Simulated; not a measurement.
# A low-energy model for MoCl2 (1T sheet): bands, U and J, part 2 of 2

How strongly is the local Coulomb interaction screened in MoCl2 (1T sheet)?

Non-magnetic PBE, then constrained RPA, plane waves, PAW.

So far. Step 3 (Constrained RPA: Mo t2g, bands v2 to c1, 6×6×1 mesh …): On the Mo t2g shell, screening brings the on-site interaction from 10.6 eV down to U = 3.02 eV.

### Step 4. Constrained RPA: Mo d, bands v2 to c3, 6×6×1 mesh, medium accuracy

Level of this step: constrained RPA on PBE, plane waves, PAW.

Input file input.yaml:

```yaml
crystal:
  lattice:
    - [0.0, 2.24745754, 2.24745754]
    - [2.24745754, -2.24745754, 0.0]
    - [17.38503569, 17.38503569, -17.38503569]
  atoms:
    - { symbol: Mo, position: [0.0, 0.0, 0.3180797022] }
    - { symbol: Cl, position: [0.3333333333, 0.6666666667, 0.3740515091] }
    - { symbol: Cl, position: [0.6666666667, 0.3333333333, 0.2621078953] }
  periodic: [true, true, false]
kpoints:
  mp_grid: { grid: [12, 12, 1] }
hamiltonian:
  xc: pbe
scf:
  occupations: { method: gaussian, width: 0.08 }
  n_extra_bands: 19
  max_iter: 150
  lower_state_search: "off"
output:
  crpa:
    kmesh: [6, 6, 1]
    target_bands: [v2, c3]
    projections: [{ species: Mo, l: d, shell: 4 }]
  local_orbitals:
    kmesh: [12, 12, 1]
    orbitals: [{ species: Mo, l: d, shell: 4 }]
    window: { bands: [v2, c3] }
    seedname: lo
```

Run with:

```sh
> dft run input.yaml --threads 8 --pin off --max-ram 14745MiB --backend cpu --events-out ev --progress --plain --runs-dir out
```

Numbers of over 12 decimals in the logs are rounded to 6 here.

The program printed:

```text
[...]
Crystal: 3 atoms, lattice volume = 263.439 Å³
Basis set: ecut = 420 eV, 5213 PW (Γ)
Bands: 33, of which v1, the nominal top of the filled ones, is band 14 counted from 1 (13 counted from 0)
Symmetry: 12 space group operations
[...]
k-points: 19 of 144
[...]
SCF iter   1: F=—  HF=-7116.446412 eV  |F-HF|=—  |Δ(HF+E_count)|=         —  Δρ=2.91e-3  dr2=6.69e-2  ethr=1.77e-3  ⟨swp⟩=11.8  Hψ=5238  notcnv=0  defer=147
[...]
SCF iter   7: F=-7116.435774 eV  HF=-7116.435774 eV  |F-HF|=1.37e-8  |Δ(HF+E_count)|=   6.24e-7  Δρ=2.68e-6  dr2=1.21e-8  ethr=3.57e-10  ⟨swp⟩=20.3  Hψ=5792  notcnv=0
SCF 1 converged in 7 iterations: F = -7116.435774 eV  dr2 = 1.21e-8
[...]
cRPA screening: q 1/36
cRPA screening: q 2/36
cRPA screening: q 8/36 (q-point 3)
cRPA screening: q 14/36 (q-point 4)
cRPA screening: q 17/36 (q-point 8)
cRPA screening: q 23/36 (q-point 9)
cRPA screening: q 35/36 (q-point 15)
SCF converged after 7 iterations
Free energy (F): -7116.435774 eV
[...]
Internal energy: -7116.427642 eV  (E = F + TS)
E sigma→0 (E₀):  -7116.431708 eV
Entropy (-TS):   -0.008131 eV (-2.710 meV/atom)
Fermi energy:    -3.938917 eV
[...]
--- Band table (eV; the first three rows and the last of 19) ---
  k-point 0: bands = [... 10 lower, -7.4531, -7.4531, -6.1678, -4.9796, -4.9796, -3.0671, -3.0671, -1.0515, ... 15 higher]
  k-point 1: bands = [... 10 lower, -7.9578, -7.5995, -6.0565, -5.0080, -4.8229, -3.1631, -3.0332, -0.8050, ... 15 higher]
  k-point 2: bands = [... 10 lower, -8.9089, -7.8965, -5.9947, -4.9871, -4.4513, -3.1976, -2.9301, -0.2461, ... 15 higher]
  k-point 18: bands = [... 10 lower, -9.9830, -9.9830, -4.5268, -4.5268, -3.5370, -2.2134, -2.2134, 1.7029, ... 15 higher]
  the weakly bound empty levels are not read free of the cell's end (no_gap_told)
[...]
bands read: the sum over 34 bands ends inside a degenerate multiplet in 2 slots, whose members it reads at an even weight; the widest, k=14: bands 34 to 35 (counted from 1) at 1/2 each
  χ-basis size per q: N_G = 855..981
[...]
Site 0, 4D, 5 of 5 d orbitals (Wannier functions 1, 2, 3, 4, 5; wannier90's mr 1, 2, 3, 4, 5):
      screened: U = 4.0038 eV, U' = 3.4062 eV, J = 0.2796 eV
      screened d-shell averages: U_bar = F0 = 3.5257 eV, J_bar = 0.3991 eV
      screened, to within: U = 1.1e-2 eV, U' = 1.1e-2 eV, J = 4.6e-4 eV
      screened d-shell averages, to within: U_bar = 1.1e-2 eV, J_bar = 6.5e-4 eV
      bare: V = 11.2847 eV, V' = 10.4447 eV, J = 0.3813 eV
      bare d-shell averages: V_bar = F0 = 10.6127 eV, J_bar = 0.5493 eV
[...]
```

It took 51 s on 8 threads of Arm Neoverse V2, shared host; peak memory 2.4 GiB; 6.3 min of CPU time.

Numbers from this step:

| Property | Result |
| --- | --- |
| U | 4.004 eV |
| U prime (inter-orbital) | 3.406 eV |
| J | 0.2796 eV |
| bare V | 11.28 eV |
| bare J | 0.3813 eV |
| stated bound on U | 0.01098 eV |
| U over bare V | 0.3548 |
| electrons in the window | 4.000 |
| head of the constrained inverse dielectric matrix | 0.7059 |
| least eigenvalue of the projection's overlap | 0.5912 |
| target functions | 5 |
| bands in the sums | 34 |
| r.m.s. miss of the model bands | 0.001184 eV |
| width of the target bands | 5.296 eV |
| weight of the projected orbitals in the window | 0.7718 |

On the Mo d shell, screening brings the on-site interaction from 11.3 eV down to U = 4.00 eV.

Kanamori averages over each shell's functions. Crpa shells, by row:

```tsv
site	element	shell	orbitals	U (eV)	U' (eV)	J (eV)	bare V (eV)	bare V' (eV)	bare J (eV)	bound on U (eV)
1	Mo	4D	5	4.004	3.406	0.2796	11.28	10.44	0.3813	0.01098
```

Density-density elements U_iijj, eV. U matrix, by row:

```tsv
orbital	Mo1 dz2	Mo1 dxz	Mo1 dyz	Mo1 dx2-y2	Mo1 dxy
Mo1 dz2	3.847	3.487	3.487	3.197	3.276
Mo1 dxz	3.487	4.109	3.455	3.347	3.455
Mo1 dyz	3.487	3.455	4.109	3.347	3.455
Mo1 dx2-y2	3.197	3.347	3.347	3.847	3.558
Mo1 dxy	3.276	3.455	3.455	3.558	4.109
```

Exchange elements U_ijji, eV. J matrix, by row:

```tsv
orbital	Mo1 dz2	Mo1 dxz	Mo1 dyz	Mo1 dx2-y2	Mo1 dxy
Mo1 dz2	-	0.225	0.225	0.325	0.316
Mo1 dxz	0.225	-	0.313	0.285	0.313
Mo1 dyz	0.225	0.313	-	0.285	0.313
Mo1 dx2-y2	0.325	0.285	0.285	-	0.195
Mo1 dxy	0.316	0.313	0.313	0.195	-
```

Projected local orbitals of the target window. Electronic bands along the path, in eV, zero at the Fermi level; # counts the bands kept:

```tsv
point	#1	#2	#3	#4	#5
Γ	-2.23	-1.04	-1.04	0.87	0.87
halfway	-2.30	-0.68	-0.03	1.02	1.15
M	-2.98	1.00	1.16	1.43	2.31
halfway	-1.99	0.43	0.83	1.28	2.23
K	-0.59	-0.59	0.40	1.73	1.73
halfway	-1.59	-1.38	0.51	0.92	1.46
Γ	-2.23	-1.04	-1.04	0.87	0.87
```

The same for Kohn-Sham, solved directly:

```tsv
point	#1	#2	#3	#4	#5
Γ	-2.23	-1.04	-1.04	0.87	0.87
M	-2.98	1.00	1.16	1.43	2.31
K	-0.59	-0.59	0.40	1.73	1.73
Γ	-2.23	-1.04	-1.04	0.87	0.87
```

The first set of electronic bands as a text plot (rows in eV):

```
    2.2 |                 ***********
    2.0 |               **           ***   *******
    1.8 |                               ***       **
    1.5 |             **    **        ***  **       **
    1.3 |           ********  ********       *****
    1.1 |       ****      ******                  **  ***
    0.9 |*********      ****  ******         ********************
    0.7 |   ****      ****        * **     **              **
    0.4 |                          *  *****         **
    0.2 |           ****            *
    0.0 |         **                 *                ***
   -0.2 |       **  **                **
   -0.4 |                               *  **            **
   -0.7 |     **  **                     **  **            **
   -0.9 | ****  **                      *  **                ***
   -1.1 |*******                      **     *****       ********
   -1.3 |                            *         **********
   -1.5 |                                           **
   -1.8 |                           *                 ***
   -2.0 |   ****                   *                     ****
   -2.2 |***    ****              *                          ****
   -2.4 |           **          **
   -2.7 |             **       *
   -2.9 |               *******
         Γ                   M           K                      Γ
```

Onsite levels, by row:

```tsv
orbital	level less Fermi level (eV)
Mo1 dz2	1.371
Mo1 dxz	-0.6129
Mo1 dyz	-0.6129
Mo1 dx2-y2	1.371
Mo1 dxy	-0.6129
```

Largest distinct elements between sites. Hoppings, by row:

```tsv
from	to	cell	distance (Å)	t (eV)
Mo1 dxz	Mo1 dxz	-1 -1 0	3.178	-0.7914
Mo1 dx2-y2	Mo1 dx2-y2	0 -1 0	3.178	-0.2361
Mo1 dz2	Mo1 dz2	1 1 0	3.178	-0.1833
Mo1 dyz	Mo1 dyz	-1 -1 0	3.178	0.1768
Mo1 dxz	Mo1 dyz	0 1 0	3.178	-0.1045
Mo1 dx2-y2	Mo1 dx2-y2	0 -2 0	6.357	0.1033
Mo1 dx2-y2	Mo1 dz2	-1 -1 0	3.178	0.0916
Mo1 dxy	Mo1 dz2	0 1 0	3.178	-0.0847
Mo1 dx2-y2	Mo1 dx2-y2	1 1 0	3.178	-0.0776
Mo1 dyz	Mo1 dx2-y2	1 0 0	3.178	0.0734
Mo1 dz2	Mo1 dz2	-2 0 0	6.357	0.0707
Mo1 dz2	Mo1 dxy	2 1 0	5.505	0.0674
```

### Step 5. Constrained RPA: Mo t2g + anion p, bands v8 to c1, 6×6×1 mesh, medium accuracy

input.yaml, the sections that differ from step 4:

```yaml
output:
  crpa:
    kmesh: [6, 6, 1]
    target_bands: [v8, c1]
    projections:
      - { species: Mo, l: d, shell: 4, orbitals: [dxz, dyz, dxy] }
      - { species: Cl, l: p, shell: 3 }
  local_orbitals:
    kmesh: [12, 12, 1]
    orbitals:
      - { species: Mo, l: d, shell: 4, orbitals: [dxz, dyz, dxy] }
      - { species: Cl, l: p, shell: 3 }
    window: { bands: [v8, c1] }
    seedname: lo
# crystal, kpoints, hamiltonian, scf: as in step 4
```

The program printed:

```text
[...]
Crystal: 3 atoms, lattice volume = 263.439 Å³
Basis set: ecut = 420 eV, 5213 PW (Γ)
Bands: 33, of which v1, the nominal top of the filled ones, is band 14 counted from 1 (13 counted from 0)
Symmetry: 12 space group operations
[...]
k-points: 19 of 144
[...]
SCF iter   1: F=—  HF=-7116.446412 eV  |F-HF|=—  |Δ(HF+E_count)|=         —  Δρ=2.91e-3  dr2=6.69e-2  ethr=1.77e-3  ⟨swp⟩=11.8  Hψ=5238  notcnv=0  defer=147
[...]
SCF iter   7: F=-7116.435774 eV  HF=-7116.435774 eV  |F-HF|=1.37e-8  |Δ(HF+E_count)|=   6.24e-7  Δρ=2.68e-6  dr2=1.21e-8  ethr=3.57e-10  ⟨swp⟩=20.3  Hψ=5792  notcnv=0
SCF 1 converged in 7 iterations: F = -7116.435774 eV  dr2 = 1.21e-8
[...]
cRPA screening: q 1/36
cRPA screening: q 2/36
cRPA screening: q 6/36 (q-point 3)
cRPA screening: q 10/36 (q-point 4)
cRPA screening: q 12/36 (q-point 8)
cRPA screening: q 14/36 (q-point 9)
cRPA screening: q 18/36 (q-point 10)
cRPA screening: q 22/36 (q-point 11)
cRPA screening: q 26/36 (q-point 12)
cRPA screening: q 28/36 (q-point 15)
cRPA screening: q 30/36 (q-point 16)
cRPA screening: q 34/36 (q-point 17)
cRPA screening: q 36/36 (q-point 22)
SCF converged after 7 iterations
Free energy (F): -7116.435774 eV
[...]
Internal energy: -7116.427642 eV  (E = F + TS)
E sigma→0 (E₀):  -7116.431708 eV
Entropy (-TS):   -0.008131 eV (-2.710 meV/atom)
Fermi energy:    -3.938917 eV
[...]
--- Band table (eV; the first three rows and the last of 19) ---
  k-point 0: bands = [... 10 lower, -7.4531, -7.4531, -6.1678, -4.9796, -4.9796, -3.0671, -3.0671, -1.0515, ... 15 higher]
  k-point 1: bands = [... 10 lower, -7.9578, -7.5995, -6.0565, -5.0080, -4.8229, -3.1631, -3.0332, -0.8050, ... 15 higher]
  k-point 2: bands = [... 10 lower, -8.9089, -7.8965, -5.9947, -4.9871, -4.4513, -3.1976, -2.9301, -0.2461, ... 15 higher]
  k-point 18: bands = [... 10 lower, -9.9830, -9.9830, -4.5268, -4.5268, -3.5370, -2.2134, -2.2134, 1.7029, ... 15 higher]
  the weakly bound empty levels are not read free of the cell's end (no_gap_told)
[...]
χ-basis size per q: N_G = 855..981
[...]
Each shell's averages of U are screened by what lies outside the whole window alone: parameters of one model of all the shells.
    Site 0, 4D, 3 of 5 d orbitals (Wannier functions 1, 2, 3; wannier90's mr 2, 3, 5):
      screened: U = 3.4450 eV, U' = 2.7738 eV, J = 0.3094 eV
      screened, to within: U = 7.3e-3 eV, U' = 7.3e-3 eV, J = 5.9e-4 eV
      bare: V = 12.0419 eV, V' = 11.0779 eV, J = 0.4598 eV
    Site 1, 3P, 3 of 3 p orbitals (Wannier functions 4, 5, 6; wannier90's mr 1, 2, 3):
      screened: U = 5.0319 eV, U' = 4.0224 eV, J = 0.4467 eV
      screened, to within: U = 1.3e-2 eV, U' = 1.3e-2 eV, J = 1.1e-3 eV
      bare: V = 13.3514 eV, V' = 11.7967 eV, J = 0.6848 eV
    Site 2, 3P, 3 of 3 p orbitals (Wannier functions 7, 8, 9; wannier90's mr 1, 2, 3):
      screened: U = 5.0319 eV, U' = 4.0224 eV, J = 0.4467 eV
      screened, to within: U = 1.3e-2 eV, U' = 1.3e-2 eV, J = 1.1e-3 eV
      bare: V = 13.3514 eV, V' = 11.7967 eV, J = 0.6848 eV
[...]
```

It took 1.8 min on 8 threads; peak memory 2.5 GiB; 13 min of CPU time.

This step gave:

- U: 3.445 eV
- U prime (inter-orbital): 2.774 eV
- J: 0.3094 eV
- bare V: 12.04 eV
- bare J: 0.4598 eV
- stated bound on U: 0.007207 eV
- U over bare V: 0.2861
- electrons in the window: 16
- head of the constrained inverse dielectric matrix: 0.6670
- least eigenvalue of the projection's overlap: 0.4889
- target functions: 9
- bands in the sums: 30
- r.m.s. miss of the model bands: 0.007456 eV
- width of the target bands: 9.468 eV
- weight of the projected orbitals in the window: 0.9635

On the Mo t2g shell, screening brings the on-site interaction from 12.0 eV down to U = 3.45 eV.

Kanamori averages over each shell's functions. Crpa shells, by row:

```tsv
site	element	shell	orbitals	U (eV)	U' (eV)	J (eV)	bare V (eV)	bare V' (eV)	bare J (eV)	bound on U (eV)
1	Mo	4D	3	3.445	2.774	0.3094	12.04	11.08	0.4598	0.007207
2	Cl	3P	3	5.032	4.022	0.4467	13.35	11.8	0.6848	0.01243
3	Cl	3P	3	5.032	4.022	0.4467	13.35	11.8	0.6848	0.01243
```

Projected local orbitals of the target window. The electronic bands at the labelled points (eV, zero at the Fermi level; # counts the bands kept):

```tsv
point	#5	#6	#7	#8	#9
Γ	-3.51	-3.51	-2.23	-1.04	-1.04
halfway	-5.16	-4.20	-2.30	-0.68	-0.03
M	-5.47	-4.44	-2.98	1.00	1.16
halfway	-5.68	-5.45	-1.99	0.43	0.83
K	-6.04	-6.04	-0.59	-0.59	0.40
halfway	-5.17	-4.78	-1.59	-1.38	0.51
Γ	-3.51	-3.51	-2.23	-1.04	-1.04
```

The same for Kohn-Sham, solved directly:

```tsv
point	#5	#6	#7	#8	#9
Γ	-3.51	-3.51	-2.23	-1.04	-1.04
M	-5.47	-4.44	-2.98	1.00	1.16
K	-6.04	-6.04	-0.59	-0.59	0.40
Γ	-3.51	-3.51	-2.23	-1.04	-1.04
```

The first set of electronic bands as a text plot (rows in eV, shown from -8.0 to 1.2 only):

```
    1.0 |               ************         *****
    0.6 |             ****        ***********     ****
    0.2 |           ****            *                 ***
   -0.2 |       ******               ***
   -0.6 |     **  **                    *****            ****
   -0.9 |*********                    ***  *******         ******
   -1.3 |                            *       **************
   -1.7 |                           *               *****
   -2.1 |*********                **                     ********
   -2.5 |         ****          **
   -2.8 |             **********
   -3.2 |
   -3.6 |*****                                               ****
   -4.0 |     ****                                       ****
   -4.4 |   **    *************                       ***  **
   -4.8 | ******               *                    **   *******
   -5.1 |*************          **                ***************
   -5.5 |       **  ******************       *********
   -5.9 |*****                 **** * **************  ***    ****
   -6.3 |     **  **  ****         *****************     ****
   -6.7 |       ******    *********   **   **       *****
   -7.0 |         ******          ***********************
   -7.4 |     ****    ************    ***  *******       ****
   -7.8 |*****          **         ***                       ****
         Γ                   M           K                      Γ
```

### Step 6. Constrained RPA: Mo d + anion p, bands v8 to c3, 6×6×1 mesh, medium accuracy

input.yaml, the sections that differ from step 5:

```yaml
output:
  crpa:
    kmesh: [6, 6, 1]
    target_bands: [v8, c3]
    projections: [{ species: Mo, l: d, shell: 4 }, { species: Cl, l: p, shell: 3 }]
  local_orbitals:
    kmesh: [12, 12, 1]
    orbitals: [{ species: Mo, l: d, shell: 4 }, { species: Cl, l: p, shell: 3 }]
    window: { bands: [v8, c3] }
    seedname: lo
# crystal, kpoints, hamiltonian, scf: as in step 5
```

The program printed:

```text
[...]
Crystal: 3 atoms, lattice volume = 263.439 Å³
Basis set: ecut = 420 eV, 5213 PW (Γ)
Bands: 33, of which v1, the nominal top of the filled ones, is band 14 counted from 1 (13 counted from 0)
Symmetry: 12 space group operations
[...]
k-points: 19 of 144
[...]
SCF iter   1: F=—  HF=-7116.446412 eV  |F-HF|=—  |Δ(HF+E_count)|=         —  Δρ=2.91e-3  dr2=6.69e-2  ethr=1.77e-3  ⟨swp⟩=11.8  Hψ=5238  notcnv=0  defer=147
[...]
SCF iter   7: F=-7116.435774 eV  HF=-7116.435774 eV  |F-HF|=1.37e-8  |Δ(HF+E_count)|=   6.24e-7  Δρ=2.68e-6  dr2=1.21e-8  ethr=3.57e-10  ⟨swp⟩=20.3  Hψ=5792  notcnv=0
SCF 1 converged in 7 iterations: F = -7116.435774 eV  dr2 = 1.21e-8
[...]
cRPA screening: q 1/36
cRPA screening: q 2/36
cRPA screening: q 6/36 (q-point 3)
cRPA screening: q 10/36 (q-point 4)
cRPA screening: q 12/36 (q-point 8)
cRPA screening: q 14/36 (q-point 9)
cRPA screening: q 18/36 (q-point 10)
cRPA screening: q 22/36 (q-point 11)
cRPA screening: q 26/36 (q-point 12)
cRPA screening: q 28/36 (q-point 15)
cRPA screening: q 30/36 (q-point 16)
cRPA screening: q 34/36 (q-point 17)
cRPA screening: q 36/36 (q-point 22)
SCF converged after 7 iterations
Free energy (F): -7116.435774 eV
[...]
Internal energy: -7116.427642 eV  (E = F + TS)
E sigma→0 (E₀):  -7116.431708 eV
Entropy (-TS):   -0.008131 eV (-2.710 meV/atom)
Fermi energy:    -3.938917 eV
[...]
--- Band table (eV; the first three rows and the last of 19) ---
  k-point 0: bands = [... 10 lower, -7.4531, -7.4531, -6.1678, -4.9796, -4.9796, -3.0671, -3.0671, -1.0515, ... 15 higher]
  k-point 1: bands = [... 10 lower, -7.9578, -7.5995, -6.0565, -5.0080, -4.8229, -3.1631, -3.0332, -0.8050, ... 15 higher]
  k-point 2: bands = [... 10 lower, -8.9089, -7.8965, -5.9947, -4.9871, -4.4513, -3.1976, -2.9301, -0.2461, ... 15 higher]
  k-point 18: bands = [... 10 lower, -9.9830, -9.9830, -4.5268, -4.5268, -3.5370, -2.2134, -2.2134, 1.7029, ... 15 higher]
  the weakly bound empty levels are not read free of the cell's end (no_gap_told)
[...]
χ-basis size per q: N_G = 855..981
[...]
screened: U = 6.2654 eV, U' = 5.4794 eV, J = 0.3799 eV
      screened, to within: U = 2.0e-2 eV, U' = 2.0e-2 eV, J = 6.3e-4 eV
      bare: V = 13.5421 eV, V' = 12.5025 eV, J = 0.5028 eV
    Site 1, 3P, 3 of 3 p orbitals (Wannier functions 6, 7, 8; wannier90's mr 1, 2, 3):
      screened: U = 7.2445 eV, U' = 6.1775 eV, J = 0.5268 eV
      screened, to within: U = 2.1e-2 eV, U' = 2.1e-2 eV, J = 9.7e-4 eV
      bare: V = 14.0957 eV, V' = 12.5370 eV, J = 0.7672 eV
    Site 2, 3P, 3 of 3 p orbitals (Wannier functions 9, 10, 11; wannier90's mr 1, 2, 3):
      screened: U = 7.2445 eV, U' = 6.1775 eV, J = 0.5268 eV
      screened, to within: U = 2.1e-2 eV, U' = 2.1e-2 eV, J = 9.7e-4 eV
      bare: V = 14.0957 eV, V' = 12.5370 eV, J = 0.7672 eV
[...]
```

The job ended after 2.4 min (8 threads; peak memory 2.8 GiB).

This step gave:

| Item | Value |
| --- | --- |
| U | 6.265 eV |
| U prime (inter-orbital) | 5.479 eV |
| J | 0.3799 eV |
| bare V | 13.54 eV |
| bare J | 0.5028 eV |
| stated bound on U | 0.01965 eV |
| U over bare V | 0.4627 |
| electrons in the window | 16.00 |
| head of the constrained inverse dielectric matrix | 0.8045 |
| least eigenvalue of the projection's overlap | 0.7518 |
| target functions | 11 |
| bands in the sums | 34 |
| r.m.s. miss of the model bands | 3.43e-4 eV |
| width of the target bands | 10.62 eV |
| weight of the projected orbitals in the window | 0.9578 |

On the Mo d shell, screening brings the on-site interaction from 13.5 eV down to U = 6.27 eV.

Kanamori averages over each shell's functions. Crpa shells, by row:

```tsv
site	element	shell	orbitals	U (eV)	U' (eV)	J (eV)	bare V (eV)	bare V' (eV)	bare J (eV)	bound on U (eV)
1	Mo	4D	5	6.265	5.479	0.3799	13.54	12.5	0.5028	0.01965
2	Cl	3P	3	7.244	6.177	0.5268	14.1	12.54	0.7672	0.02031
3	Cl	3P	3	7.244	6.177	0.5268	14.1	12.54	0.7672	0.02031
```

Projected local orbitals of the target window. The electronic bands at the labelled points (eV, zero at the Fermi level; # counts the bands kept):

```tsv
point	#5	#6	#7	#8	#9	#10	#11
Γ	-3.51	-3.51	-2.23	-1.04	-1.04	0.87	0.87
halfway	-5.16	-4.20	-2.30	-0.68	-0.03	1.02	1.15
M	-5.47	-4.44	-2.98	1.00	1.16	1.43	2.31
halfway	-5.68	-5.45	-1.99	0.43	0.83	1.28	2.23
K	-6.04	-6.04	-0.59	-0.59	0.40	1.73	1.73
halfway	-5.17	-4.78	-1.59	-1.38	0.51	0.92	1.46
Γ	-3.51	-3.51	-2.23	-1.04	-1.04	0.87	0.87
```

The same for Kohn-Sham, solved directly:

```tsv
point	#5	#6	#7	#8	#9	#10	#11
Γ	-3.51	-3.51	-2.23	-1.04	-1.04	0.87	0.87
M	-5.47	-4.44	-2.98	1.00	1.16	1.43	2.31
K	-6.04	-6.04	-0.59	-0.59	0.40	1.73	1.73
Γ	-3.51	-3.51	-2.23	-1.04	-1.04	0.87	0.87
```

### Step 7. The windows together

Times are wall times on 8 threads of Arm Neoverse V2, shared host, good to a factor of about two.

```tsv
target	bands	functions	width (eV)	bare V (eV)	U (eV)	U′ (eV)	J (eV)	U/V	time
Mo t2g	v2–c1	3	4.14	10.61	3.02	2.46	0.25	0.28	30 s
Mo d	v2–c3	5	5.30	11.28	4.00	3.41	0.28	0.35	51 s
Mo t2g + anion p	v8–c1	9	9.47	12.04	3.45	2.77	0.31	0.29	1.8 min
Mo d + anion p	v8–c3	11	10.62	13.54	6.27	5.48	0.38	0.46	2.4 min
```

### Step 8. Summary of results

```yaml
mo_t2g: U 3.02 eV, U′ 2.46 eV, J 0.25 eV, bare V 10.6 eV
mo_d: U 4.00 eV, U′ 3.41 eV, J 0.28 eV, bare V 11.3 eV
mo_t2g_anion_p: U 3.45 eV, U′ 2.77 eV, J 0.31 eV, bare V 12.0 eV
mo_d_anion_p: U 6.27 eV, U′ 5.48 eV, J 0.38 eV, bare V 13.5 eV
method: constrained RPA on non-magnetic PBE, 6×6×1 mesh, static; search for lower states off
```

What this shows: For Mo t2g, screening cuts the on-site interaction from 10.61 eV to 3.02 eV. U − 2J differs from U′ by +0.05 eV, so the Kanamori relation holds well. U is 0.73 times the width of the target bands. With the window Mo d U becomes 4.00 eV and the bare V 11.28 eV, so U/V goes from 0.28 to 0.35. With the window Mo t2g + anion p U becomes 3.45 eV and the bare V 12.04 eV, so U/V goes from 0.28 to 0.29; the change follows the shape of the functions more than the screening. The parent state is non-magnetic and the interaction static (zero frequency); U depends on the window and the orbitals, so it belongs to this model alone. The bands cross the Fermi level under this constraint, which need not be the crystal's state: magnetic order, correlation or a lattice distortion may open a gap. A window that holds the anion p bands defines a model with explicit ligands; its U belongs to that model and is not the U of DFT+U.

[Paths, hosts, dates, memory and timing lines, banners, echoed tables and standing remarks are left out of the program output.]

[Logs are printed without paths, hosts, clocks, repeated set-up lines and the standing remarks that a program may print on its own settings, such as how far it seeks lower states.]

[Runs of the session that timed out or met a known fault of the program may be left out.]

[Hosts, paths, dates, database ids (printed as entryN), source tags and the programs' standing remarks are cut or masked in the printed files.]
